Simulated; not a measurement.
# PtC (model cell, started as wurtzite): phonon inputs changed

Aim: a phonon run on PtC (model cell, started as wurtzite) at the usual settings, then tests of other inputs against it.

Program: an electronic-structure code. Level of theory: DFT LDA, scalar-relativistic, plane waves, PAW. Results are calculated unless marked as measured.

The structure was built from a prototype and need not be the compound's stable phase.

### 1. The structure

Symmetry: P6_3mc, No. 186, hexagonal system. Conventional cell: a = 3.159 Å, b = 3.159 Å, c = 5.778 Å, α = 90.00°, β = 90.00°, γ = 120.00°. Pt has 4 C at 1.99 to 2.08 Å nearest. Nearest to C lie 4 Pt at 1.99 to 2.08 Å. Farther neighbours are not listed.

### 2. Modes at Γ

The cell comes from relaxations at this level that are not shown. The zone centre comes first: it holds the modes that light can see, as far as symmetry allows. No field response is asked, since the mesh shows no gap.

The input, input.yaml:

```yaml
crystal:
  lattice:
    - [3.1586945863, 0.0, 0.0]
    - [-1.5793472931, 2.7355097545, 0.0]
    - [0.0, 0.0, 5.7777226681]
  atoms:
    - { symbol: Pt, position: [0.3333333333, 0.6666666667, 0.0073871743] }
    - { symbol: Pt, position: [0.6666666667, 0.3333333333, 0.5073871743] }
    - { symbol: C, position: [0.3333333333, 0.6666666667, 0.3676128257] }
    - { symbol: C, position: [0.6666666667, 0.3333333333, 0.8676128257] }
kpoints:
  mp_grid: { grid: [15, 15, 8] }
hamiltonian:
  xc: lda
scf:
  occupations: { method: methfessel_paxton, width: 0.15 }
output:
  eigenvalues: true
phonons:
  method: dfpt
```

Launch:

```console
dft run input.yaml --threads 4 --pin off --max-ram 7168MiB --backend cpu --events-out ev --progress --plain --runs-dir out
```

Numbers of over 12 decimals in the logs are rounded to 6 here.

The log of the run:

```text
Engine: dft, aarch64-unknown-linux-gnu
Pseudopotentials: kind: paw
Pseudopotential: Pt, paw, valence charge 18, recommended cutoff 420 eV (normal), Pt.paw
Pseudopotential: C, paw, valence charge 4, recommended cutoff 420 eV (normal), C.paw
Functional definition: SPW92
  exchange = slater_x
  correlation = pw_c
Crystal: 4 atoms, lattice volume = 49.923 Å³
Basis set: ecut = 420 eV, 931 PW (Γ), exchange–correlation on 48×48×80 points (8 copies of the dense FFT grid, shifted against one another)
Bands: 27, of which v1, the nominal top of the filled ones, is band 22 counted from 1 (21 counted from 0)
Symmetry: 12 space group operations
k-points: 488 of 1800 (irreducible under 2 space group operations, time reversal used)
Non-local potential: Pt, projectors of the file, l = 0: 3, l = 1: 2, l = 2: 2, l = 3: 1
Non-local potential: C, projectors of the file, l = 0: 2, l = 1: 2, l = 2: 1
PAW form: soft (Blöchl's): semilocal exchange-correlation on the pseudo side does not see the compensation charge
PAW frozen core: Pt, regenerated for the run's functional, and the local potential with it (the file was generated under x = pbe(κ = 0.804, μ = 0.219515), c = pbe(β = 0.066725))
PAW frozen core: C, regenerated for the run's functional, and the local potential with it (the file was generated under x = pbe(κ = 0.804, μ = 0.219515), c = pbe(β = 0.066725))
PAW one-centre angular grid: Pt, 590 points (default); XC on 64 Gauss nodes
PAW one-centre angular grid: C, 110 points (default); XC on 64 Gauss nodes
Initial density: superposition of atomic densities (neutral atoms: chi_scale 0, normalization atom), corrected by the library's trained network
Initial wavefunctions: pseudopotential atomic-orbital guess
Functional: x = slater, c = lda
SCF iter   1: F=—  HF=-24972.167773 eV  |F-HF|=—  |Δ(HF+E_count)|=         —  Δρ=1.06e-2  dr2=3.87e-2  ethr=1.77e-3  ⟨swp⟩=5.4  Hψ=50961  notcnv=0
preconditioner: auto → Kerker (q_TF=auto, 2.671 Å⁻¹)  [metal: Δε(μ)=0.006 eV  Ē_g=8.995 eV  σ=0.150 eV  W_gap=0.04  n_scr=22 (ndim 8)  ℏωp=27.8 eV  f_vac=0.001  D(μ)=1.82/eV (n_scr^D=22)]
SCF iter   2: F=—  HF=-24972.159033 eV  |F-HF|=—  |Δ(HF+E_count)|=   8.74e-3  S|Δr|=    0.00e0  Δρ=5.38e-3  dr2=9.87e-3  ethr=8.80e-5  ⟨swp⟩=1.7  Hψ=20960  notcnv=0
SCF iter   3: F=—  HF=-24972.155901 eV  |F-HF|=—  |Δ(HF+E_count)|=   3.13e-3  S|Δr|=    0.00e0  Δρ=9.13e-4  dr2=4.80e-4  ethr=2.24e-5  ⟨swp⟩=2.0  Hψ=18778  notcnv=0
SCF iter   4: F=—  HF=-24972.155794 eV  |F-HF|=—  |Δ(HF+E_count)|=   1.08e-4  S|Δr|=    0.00e0  Δρ=2.23e-4  dr2=2.52e-5  ethr=1.09e-6  ⟨swp⟩=2.1  Hψ=18579  notcnv=0
SCF iter   5: F=—  HF=-24972.155794 eV  |F-HF|=—  |Δ(HF+E_count)|=   5.56e-7  S|Δr|=    0.00e0  Δρ=5.16e-5  dr2=1.39e-6  ethr=5.73e-8  ⟨swp⟩=1.9  Hψ=18662  notcnv=0
SCF iter   6: F=—  HF=-24972.155794 eV  |F-HF|=—  |Δ(HF+E_count)|=   5.64e-8  S|Δr|=    0.00e0  Δρ=1.33e-5  dr2=8.32e-8  ethr=3.17e-9  ⟨swp⟩=2.4  Hψ=20448  notcnv=0
SCF iter   7: F=—  HF=-24972.155794 eV  |F-HF|=—  |Δ(HF+E_count)|=   4.49e-9  S|Δr|=    0.00e0  Δρ=3.15e-6  dr2=5.21e-9  ethr=1.89e-10  ⟨swp⟩=2.8  Hψ=22940  notcnv=0
SCF iter   8: F=—  HF=-24972.155794 eV  |F-HF|=—  |Δ(HF+E_count)|=  2.26e-10  S|Δr|=    0.00e0  Δρ=5.63e-7  dr2=1.37e-10  ethr=1.18e-11  ⟨swp⟩=2.1  Hψ=19592  notcnv=0
SCF iter   9: F=-24972.155794 eV  HF=-24972.155794 eV  |F-HF|=3.64e-12  |Δ(HF+E_count)|=  3.64e-12  S|Δr|=    0.00e0  Δρ=1.10e-7  dr2=4.48e-12  ethr=1.00e-12  ⟨swp⟩=6.9  Hψ=57911  notcnv=0
SCF 1 converged in 9 iterations: F = -24972.155794 eV  dr2 = 4.48e-12
  greatest PAW one-centre occupation: 1.000 electrons in one spin orbital (limit 2), on the Pt atom at site 0 (counted from 0), in its partial waves of l = 0
DFPT response loops at Γ: preconditioner auto → Kerker (q_TF=auto, 2.671 Å⁻¹) (partly filled bands, converged f_vac=0.000); β = 1.00, the filter's whole step (`scf.mixing.beta` (0.50) is not read by the response loops under this deck's `scf.mixing.preconditioner`; to damp them name `kerker` or `kerker_dos`, under which they read `scf.mixing.beta`, and type it under 1.00, their step now; both keys bind the ground state too); Broyden in place of MSR1
SCF converged after 9 iterations
Stability not checked: this state was not tested for a lower state beside it, because cold or Methfessel-Paxton smearing, or corrected tetrahedra, fill the levels in a way that the test cannot read (fill_not_monotonic; see scf.lower_state_search)
Free energy (F): -24972.155794 eV
Harris-Foulkes:  -24972.155794 eV  (|F-HF|=3.64e-12)
Internal energy: -24972.154306 eV  (E = F + TS)
E sigma→0 (E₀):  -24972.155422 eV
Entropy (-TS):   -0.001488 eV (-0.372 meV/atom)
Fermi energy:    17.025761 eV
--- Per-component energies (eV) ---
  E_band       = -471.353307
  E_kinetic    = 1448.595768
  E_local      = -4029.184256  (includes V_loc(G=0)·N_el)
  E_nonlocal   = 467.358694
  E_hartree    = 1484.453921
  E_xc         = -615.278345
  E_vxc        = -722.859930  (∫ρ·V_xc dr)
  E_paw        = -18537.296879  (= ΣΔE_a)
  E_vpaw       = -604.171836  (= ΣTr[D̂ρ^β])
  E_aug_tail   = 0.000408  (compensation charges beyond the density's cutoff)
  E_ewald      = -5191.857021
  E_core_change = 1.053404  (= ΣΔE_core)
  E_smearing   = -0.001488  (= −TS)
  E_closure    = -0.000000  (closes the sum)
  Σ components = -24972.155794   (vs F -24972.155794, Δ=0.00e0)
--- Band table (eV; the first three rows and the last of 488) ---
  k-point 0: bands = [... 18 lower, 13.5796, 13.5796, 14.2342, 19.7235, 19.7554, 19.7554, 21.6543, 22.0061, ... 1 higher]
  k-point 1: bands = [... 18 lower, 13.5548, 13.5548, 14.5522, 19.6574, 19.8203, 19.8203, 21.6557, 21.8956, ... 1 higher]
  k-point 2: bands = [... 18 lower, 13.4800, 13.4800, 15.3767, 19.3585, 20.0147, 20.0147, 21.5964, 21.5964, ... 1 higher]
  k-point 487: bands = [... 18 lower, 14.0907, 14.1910, 15.0190, 15.9573, 16.4042, 18.1023, 19.2983, 20.0300, ... 1 higher]
--- Phonons (Γ-DFPT): 4 representative perturbations + reference, on 488 of 1800 k-points (Σ response iterations 14) ---
  k mesh reduced under 2 symmetry operations, with k and −k counted as one. Each operation leaves every solved perturbation unchanged. A smaller set is not used because it would not reduce the number of displacements times k-points to solve
  ASR residual: 3.289e-5 → 0.000e0 eV/Å²; symmetrization residual: 2.202e-6 eV/Å²
  ASR residual per site (eV/Å²): 3.29e-5 3.29e-5 8.60e-6 8.60e-6
  Γ frequencies (cm⁻¹): 0.00 0.00 0.00 58.55 58.55 143.24 466.56 551.51 551.51 553.23 553.23 573.23
  non-analytic LO–TO correction: not included (Born effective charges unavailable; polar crystals: no LO–TO splitting at Γ)
```

It took 3.6 min on 4 threads of Arm Neoverse N1, shared host; peak memory 1.9 GiB.

This step gave:

```yaml
volume_per_atom: 12.48 Å³
gap_on_the_k_mesh: 0 eV
sum_rule_residual_before_enforcement: 3.29e-5 eV/Å²
point_group: 6mm
highest_optical_mode_at_the_zone_centre_no_lo_to_term: 573.2 cm⁻¹
lowest_optical_zone_centre_mode: 58.55 cm⁻¹
```

Patterns of degenerate modes are one choice out of their space. Modes at Γ, with each element's share of the kinetic energy:

| mode | frequency (cm⁻¹) | symmetry | Pt % | C % |
| --- | --- | --- | --- | --- |
| 1 | 0.0 | acoustic | 94 | 6 |
| 2 | 0.0 | acoustic | 94 | 6 |
| 3 | 0.0 | acoustic | 94 | 6 |
| 4 | 58.5 | E2 | 95 | 5 |
| 5 | 58.5 | E2 | 95 | 5 |
| 6 | 143.2 | B1 | 99 | 1 |
| 7 | 466.6 | B1 | 1 | 99 |
| 8 | 551.5 | E1 | 6 | 94 |
| 9 | 551.5 | E1 | 6 | 94 |
| 10 | 553.2 | E2 | 5 | 95 |
| 11 | 553.2 | E2 | 5 | 95 |
| 12 | 573.2 | A1 | 6 | 94 |

Displacements in mode 4 (58.5 cm⁻¹), the largest set to 1:
```
Pt1  0.07 -1.00  0.00
Pt2 -0.07  1.00  0.00
C3  -0.06  0.93  0.00
C4   0.06 -0.93  0.00
```

Displacements in mode 10 (553.2 cm⁻¹), the largest set to 1:
```
Pt1  0.00 -0.06  0.00
Pt2  0.00  0.06  0.00
C3  -0.06 -1.00  0.00
C4   0.06  1.00  0.00
```

Before it was imposed, the acoustic sum rule was missed by 3.3e-5 eV/Å². Small misses are needed for a sound result but don't prove that mesh and cutoff are converged. The lowest optical mode is real, 58.5 cm⁻¹.

### 3. The dispersion

Stability and thermal properties need the whole zone. Linear response on a 2×2×2 q mesh gives force constants as far as a supercell of that size would.

input.yaml, the sections that differ from step 2:

```yaml
kpoints:
  mp_grid: { grid: [16, 16, 8] }
phonons:
  method: dfpt
  qmesh: [2, 2, 2]
  temperatures: { t_max: 1000, t_step: 50 }
  qpath:
    path:
      - [[0.0, 0.0, 0.0], [0.5, 0.0, 0.0], [0.33333333, 0.33333333, 0.0], [0.0, 0.0, 0.0], [0.0, 0.0, 0.5], [0.5, 0.0, 0.5], [0.33333333, 0.33333333, 0.5], [0.0, 0.0, 0.5]]
      - [[0.5, 0.0, 0.5], [0.5, 0.0, 0.0]]
      - [[0.33333333, 0.33333333, 0.5], [0.33333333, 0.33333333, 0.0]]
    npoints: 10
# crystal, hamiltonian, scf, output: as in step 2
```

The log of the run:

```text
Warning: phonons: the dynamical matrix that this run interpolates holds no multipole term above the dipole-dipole one, and a site of this crystal is no centre of inversion, so its interpolated transverse optical and acoustic branches and sound speeds can stay off near Gamma, and the density of states and the thermodynamics with them. What a run solves at a wave vector of phonons.qpoints, Gamma apart, where the deck admits one, is free of this, and under fd what a larger phonons.supercell samples
[...]
Crystal: 4 atoms, lattice volume = 49.923 Å³
Basis set: ecut = 420 eV, 931 PW (Γ), exchange–correlation on 48×48×80 points (8 copies of the dense FFT grid, shifted against one another)
Bands: 27, of which v1, the nominal top of the filled ones, is band 22 counted from 1 (21 counted from 0)
Symmetry: 12 space group operations
k-points: 150 of 2048 (time reversal used)
[...]
SCF iter   1: F=—  HF=-24972.177842 eV  |F-HF|=—  |Δ(HF+E_count)|=         —  Δρ=1.08e-2  dr2=3.98e-2  ethr=1.77e-3  ⟨swp⟩=5.4  Hψ=15718  notcnv=0
[...]
SCF iter   9: F=-24972.165284 eV  HF=-24972.165284 eV  |F-HF|=3.64e-12  |Δ(HF+E_count)|=  3.27e-11  S|Δr|=    0.00e0  Δρ=1.15e-7  dr2=4.70e-12  ethr=1.00e-12  ⟨swp⟩=7.0  Hψ=17854  notcnv=0
SCF 1 converged in 9 iterations: F = -24972.165284 eV  dr2 = 4.70e-12
[...]
iter 1 solved again at ethr=9.49e-8 eV; its pass at ethr=3.10e-3 eV (dr2=4.18e-5 eV) is discarded
SCF iter   1: F=—  HF=-24972.165284 eV  |F-HF|=—  |Δ(HF+E_count)|=         —  Δρ=5.69e-7  dr2=7.93e-11  ethr=9.49e-8  ⟨swp⟩=3.0  Hψ=25564  notcnv=0
eigensolver tolerance schedule: the retry pair's looser diagonalisation over-reported the residual by 526161.40 of it (diagonalisation noise at an unbounded share of the residual, at the tolerance the schedule requests for it); recorded, not acted on — ethr = c·dr2/N_el stays at c = 1.0e-1
[...]
SCF iter   2: F=—  HF=-24972.165284 eV  |F-HF|=—  |Δ(HF+E_count)|=   2.46e-7  S|Δr|=    0.00e0  Δρ=2.37e-7  dr2=1.22e-11  ethr=1.00e-12  ⟨swp⟩=3.7  Hψ=11202  notcnv=0
SCF iter   3: F=-24972.165284 eV  HF=-24972.165284 eV  |F-HF|=2.55e-11  |Δ(HF+E_count)|=  2.18e-11  S|Δr|=    0.00e0  Δρ=1.58e-7  dr2=5.70e-12  ethr=1.00e-12  ⟨swp⟩=2.8  Hψ=9034  notcnv=0
SCF 2 converged in 3 iterations: F = -24972.165284 eV  dr2 = 5.70e-12
phonons: the bands overlap, so this run is a metal and interpolates without the dipole-dipole term. If the crystal is really an insulator or semiconductor, its LO-TO splitting is missing
NSCF: frozen V_eff on 150 k-points
WARN: eigensolver did not converge (k=148): 1 band(s) unlocked after 20 sweeps at ethr=1.77e-12 eV (storage-precision floor; scheduled 1.00e-12 eV) (lowest unlocked band 26, counted from 0; max residual 4.95e-5 eV among the unlocked bands, 4.95e-5 eV over every band; other slots of this pass that fall short are told together in one closing line; warning suppressed until the next SCF loop or pass starts)
WARN: eigensolver did not converge in 2 slots of this pass, the one above among them; of largest residual over every band (k=148): 1 band(s) unlocked (lowest unlocked band 26, counted from 0; max residual 4.95e-5 eV among the unlocked bands, 4.95e-5 eV over every band); of lowest unlocked band (k=148): band 26
[...]
DFPT response loops at q = (0, 0, 0) (fractional): preconditioner auto → Kerker (q_TF=auto, 2.671 Å⁻¹) (partly filled bands, converged f_vac=0.000); β = 1.00, the filter's whole step (`scf.mixing.beta` (0.50) is not read by the response loops under this deck's `scf.mixing.preconditioner`; to damp them name `kerker` or `kerker_dos`, under which they read `scf.mixing.beta`, and type it under 1.00, their step now; both keys bind the ground state too); Broyden in place of MSR1
[...]
SCF converged after 9 iterations
[...]
Free energy (F): -24972.165284 eV
[...]
Internal energy: -24972.167018 eV  (E = F + TS)
E sigma→0 (E₀):  -24972.165717 eV
Entropy (-TS):   0.001735 eV (0.434 meV/atom)
Fermi energy:    16.966893 eV
[...]
--- Band table (eV; the first three rows and the last of 150) ---
  k-point 0: bands = [... 18 lower, 13.5775, 13.5775, 14.2275, 19.7256, 19.7549, 19.7549, 21.6492, 22.0060, ... 1 higher]
  k-point 1: bands = [... 18 lower, 13.5528, 13.5528, 14.5459, 19.6591, 19.8199, 19.8199, 21.6508, 21.8955, ... 1 higher]
  k-point 2: bands = [... 18 lower, 13.4781, 13.4781, 15.3710, 19.3589, 20.0143, 20.0143, 21.5962, 21.5962, ... 1 higher]
  k-point 149: bands = [... 18 lower, 14.0121, 14.0121, 15.5342, 15.5342, 16.7038, 16.7038, 18.6393, 18.6393, ... 1 higher]
--- Phonons (Γ-DFPT): 4 representative perturbations + reference (Σ response iterations 14) ---
  ASR residual: 4.334e-5 → 0.000e0 eV/Å²; symmetrization residual: 5.705e-7 eV/Å²
  ASR residual per site (eV/Å²): 4.33e-5 4.33e-5 1.13e-5 1.13e-5
[...]
--- Phonons (arbitrary-q DFPT): 4 irreducible q on the 2×2×2 mesh ---
  q = [0.0000, 0.0000, 0.0000] (star 1, of the zone-centre solve; hermiticity 7.49e-8, symmetrization 5.99e-11): -0.00 -0.00 0.00 58.61 58.61 146.69 460.27 563.06 563.06 563.44 567.95 567.95
  q = [0.0000, 0.0000, -0.5000] (star 1, 4 solved perturbations in 1534 linear systems a pass and spin channel, the states on 554 of 2048 k-point pairs; hermiticity 5.26e-5, symmetrization 1.48e-5): 40.55 40.55 40.55 40.55 121.22 121.22 575.23 575.23 575.23 575.23 599.13 599.13
  q = [0.0000, -0.5000, 0.0000] (star 3, 6 solved perturbations on 554 of 2048 k-point pairs; hermiticity 2.72e-7, symmetrization 3.75e-10): -76.02 -40.47 65.20 74.29 119.24 149.76 443.08 516.76 539.66 547.35 621.01 644.97
[...]
sum rule: each row above includes the acoustic sum rule's correction from the zone centre's row sums; it moved no ω² by more than (0.51 cm⁻¹)²
  mesh force constants: q→R imaginary residual 8.29e-18; ASR residual 4.334e-5 → 0.000e0 eV/Å²; symmetrization residual 1.421e-14 eV/Å²
  interpolated dispersion: 93 rows × 12 modes
  density of states and harmonic sums: on the 22×22×12 q-mesh, interpolated from the force constants of a 2×2×2 supercell (no non-analytic term)
  largest difference from the sums on the solved wave vectors: F 6.91e-2 eV, S 9.26e-5 and C_V 2.35e-5 eV/K
  zero-point energy: 0.235913 eV/cell   skipped modes (ω ≤ 0): 306, of them read as no rigid motion or as one in doubt: 303 (8.523e-1 modes/cell left out, lowest -81.93 cm⁻¹)   left out of the sums: 7.11e-2 of the cell's modes: C_V's classical limit lies that fraction below 3 k_B per atom; for a crystal, a wire or a layer, F and S can be off by more, and a phonons.interpolated_qmesh denser along its periods is the remedy for the sampling
```

Elapsed: 13 min, on 4 threads; peak memory 1.9 GiB.

Numbers from this step:

| Property | Result |
| --- | --- |
| sum-rule residual before enforcement | 4.33e-5 eV/Å² |
| lowest frequency on the path | -82.05 cm⁻¹ |
| highest frequency on the path or at a solved wavevector | 645 cm⁻¹ |
| highest optical mode at the zone centre (no LO-TO term) | 568.0 cm⁻¹ |
| lowest optical zone-centre mode | 58.61 cm⁻¹ |
| lowest mode on the q mesh (acoustic modes at Γ apart) | -76.02 cm⁻¹ |

Frequencies (cm⁻¹) solved at each irreducible wavevector; negative means imaginary. Frequencies by wavevector, by row:

| q in reciprocal lattice units | star | mode 1 | mode 2 | mode 3 | mode 4 | mode 10 | mode 11 | mode 12 |
| --- | --- | --- | --- | --- | --- | --- | --- | --- |
| 0 0 0 | 1 | 0 | 0 | 0 | 58.6 | 563.4 | 568 | 568 |
| 0 0 -0.5 | 1 | 40.5 | 40.5 | 40.5 | 40.5 | 575.2 | 599.1 | 599.1 |
| 0 -0.5 0 | 3 | -76 | -40.5 | 65.2 | 74.3 | 547.4 | 621 | 645 |
| 0 -0.5 -0.5 | 3 | 50.7 | 50.7 | 71.5 | 71.5 | 555.5 | 629.2 | 629.2 |

Symmetry leaves 4 wavevectors to solve. The lowest mode among them, the acoustic zeros apart, lies at q = (0, -0.5, 0) and is imaginary, 76.0i cm⁻¹, so the energy falls along it. Between them the interpolated path dips to 82i cm⁻¹.

### 4. Test: a path without a q mesh

The change under test: a path without a q mesh. Against the base run the input also has a 15×15×8 k mesh and a cap on SCF iterations.

input.yaml, the sections that differ from step 3:

```yaml
kpoints:
  mp_grid: { grid: [15, 15, 8] }
scf:
  occupations: { method: methfessel_paxton, width: 0.15 }
  max_iter: 70
phonons:
  method: dfpt
  qpath: { path: [[0, 0, 0], [0.5, 0, 0]], npoints: 10 }
# crystal, hamiltonian, output: as in step 3
```

The log of the run:

```text
Error: invalid value for `phonons.qpath`: set with method: dfpt but no qmesh — the dispersion is interpolated from the force constants that qmesh's solves give; without qmesh the run has at most the zone centre's force constants, and it interpolates nothing from them; set qmesh ([4, 4, 4], say), the mesh of wave vectors that is solved, alongside qpath
```

Run time: 0.03 s. Hardware: 4 threads; peak memory 0.031 GiB.

The input was rejected at the start.

The program's message: “Error: invalid value for `phonons.qpath`: set with method: dfpt but no qmesh — the dispersion is interpolated from the force constants that qmesh's solves give; without qmesh the run has at most the z …”

The fault put into the input: a path without a q mesh.

(Part 1 of 2 ends here.)

[Logs are printed without paths, hosts, clocks, repeated set-up lines and the standing remarks that a program may print on its own settings, such as how far it seeks lower states.]

[Hosts, paths, dates, database ids (printed as entryN), source tags and the programs' standing remarks are cut or masked in the printed files.]
